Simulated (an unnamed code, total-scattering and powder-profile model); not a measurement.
# The PDF of GaCu₂SnSe₄

Space group I-4 (no. 82), a = 5.7064 Å, c = 11.5684 Å.

| site | atom | x | y | z |
| --- | --- | --- | --- | --- |
| 2b | Sn | 1/2 | 1/2 | 0 |
| 8g | Se | 0.7750 | 0.2187 | 0.1348 |
| 2c | Ga | 0 | 1/2 | 1/4 |
| 2a | Cu | 0 | 0 | 0 |
| 2d | Cu | 1/2 | 0 | 1/4 |

The structure is made up (other elements in a known structure type) and was relaxed with DFT (PBEsol) in that symmetry; it need not be stable.

G(r) = 4πr[ρ(r) − ρ₀] is calculated in real space: each pair gives a Gaussian of variance (Ui + Uj)(1 − δ₂/r² + Qbroad²r²) and weight bi bj/⟨b⟩², damped by exp(−(Qdamp r)²/2) and cut at Qmax. Settings: X-ray weights (bi = Z), Uiso Sn 0.0051, Se 0.0047, Ga 0.005, Cu 0.0051 Å², Qmax 24 Å⁻¹, Qdamp 0.045 Å⁻¹, Qbroad 0.017 Å⁻¹, δ₂ 2.5 Å², r up to 10.0 Å.

Predict G(r) up to 10 Å.

| maximum (Å) | G (Å⁻²) | heaviest pairs near it |
| --- | --- | --- |
| 2.41 | 3.7 | Se–Ga 2.450 Å, 1 per Se on average; Se–Cu 2.374 to 2.408 Å, 2 per Se on average |
| 2.74 | 1.1 | Sn–Se 2.733 Å, 4 per Sn on average |
| 4.03 | 6.8 | Se–Se 3.944 to 4.111 Å, 6 per Se on average; Sn–Ga 4.063 Å, 4 per Sn on average; Sn–Cu 4.035 to 4.063 Å, 8 per Sn on average |

Weights bi bj/⟨b⟩² an atom pair: Sn–Sn 2.12, Sn–Se 1.44, Sn–Ga 1.31, Sn–Cu 1.23, Se–Se 0.98, Se–Ga 0.89, Se–Cu 0.83, Ga–Ga 0.81, Ga–Cu 0.76, Cu–Cu 0.71.

Maxima of clear prominence from the shortest distance on, r in Å (G in Å⁻²): 2.41 (3.7), 2.74 (1.1), 4.03 (6.8), 4.59 (2.4), 4.85 (2.6), 5.73 (0.9), 6.19 (1.5), 7.04 (6.6), 7.56 (0.9), 8.16 (0.9), 8.57 (1.9), 9.06 (1.2).

| r (Å) | G (Å⁻²) |
| --- | --- |
| 0.90 | -0.49 |
| 1.00 | -0.53 |
| 1.20 | -0.66 |
| 1.30 | -0.67 |
| 1.40 | -0.77 |
| 1.60 | -0.82 |
| 1.70 | -0.96 |
| 1.80 | -0.90 |
| 2.00 | -1.09 |
| 2.10 | -1.02 |
| 2.20 | -1.16 |
| 2.40 | 3.68 |
| 2.50 | 1.69 |
| 2.60 | -0.41 |
| 2.70 | 0.91 |
| 2.90 | -1.33 |
| 3.00 | -1.51 |
| 3.10 | -1.65 |
| 3.30 | -1.67 |
| 3.40 | -1.79 |
| 3.50 | -1.39 |
| 3.70 | -1.56 |
| 3.80 | -0.78 |
| 3.90 | 2.41 |
| 4.10 | 5.20 |
| 4.20 | 0.16 |
| 4.30 | -1.57 |
| 4.50 | 1.66 |
| 4.60 | 2.40 |
| 4.70 | 1.89 |
| 4.90 | 2.20 |
| 5.00 | -0.39 |
| 5.10 | -2.25 |
| 5.30 | -2.79 |
| 5.40 | -2.71 |
| 5.50 | -2.63 |
| 5.60 | -1.08 |
| 5.80 | 0.20 |
| 5.90 | -1.34 |
| 6.00 | -1.21 |
| 6.20 | 1.44 |
| 6.30 | 0.10 |
| 6.40 | -1.15 |
| 6.60 | -1.61 |
| 6.70 | -2.17 |
| 6.80 | -2.30 |
| 7.00 | 6.08 |
| 7.10 | 5.68 |
| 7.20 | 2.51 |
| 7.40 | -0.35 |
| 7.50 | 0.47 |
| 7.60 | 0.65 |
| 7.80 | -2.75 |
| 7.90 | -2.38 |
| 8.00 | -0.88 |
| 8.20 | 0.87 |
| 8.30 | 0.48 |
| 8.40 | 0.63 |
| 8.50 | 1.46 |
| 8.70 | 0.26 |
| 8.80 | -1.54 |
| 8.90 | -0.97 |
| 9.10 | 0.98 |
| 9.20 | 0.19 |
| 9.30 | 0.28 |
| 9.50 | -2.28 |
| 9.60 | -2.90 |
| 9.70 | -3.34 |
| 9.90 | -1.72 |
| 10.00 | -0.70 |

Cost of the run (unnamed code, cell relaxation, PBEsol, spin-polarised, GaCu2SnSe4, 8 atoms, k-mesh 7×7×7, cutoff 420 eV): 3.3 min of wall time on 4 threads of Intel Xeon Platinum 8488C (Sapphire Rapids), shared host.

[A formula made up here can match a known compound.]
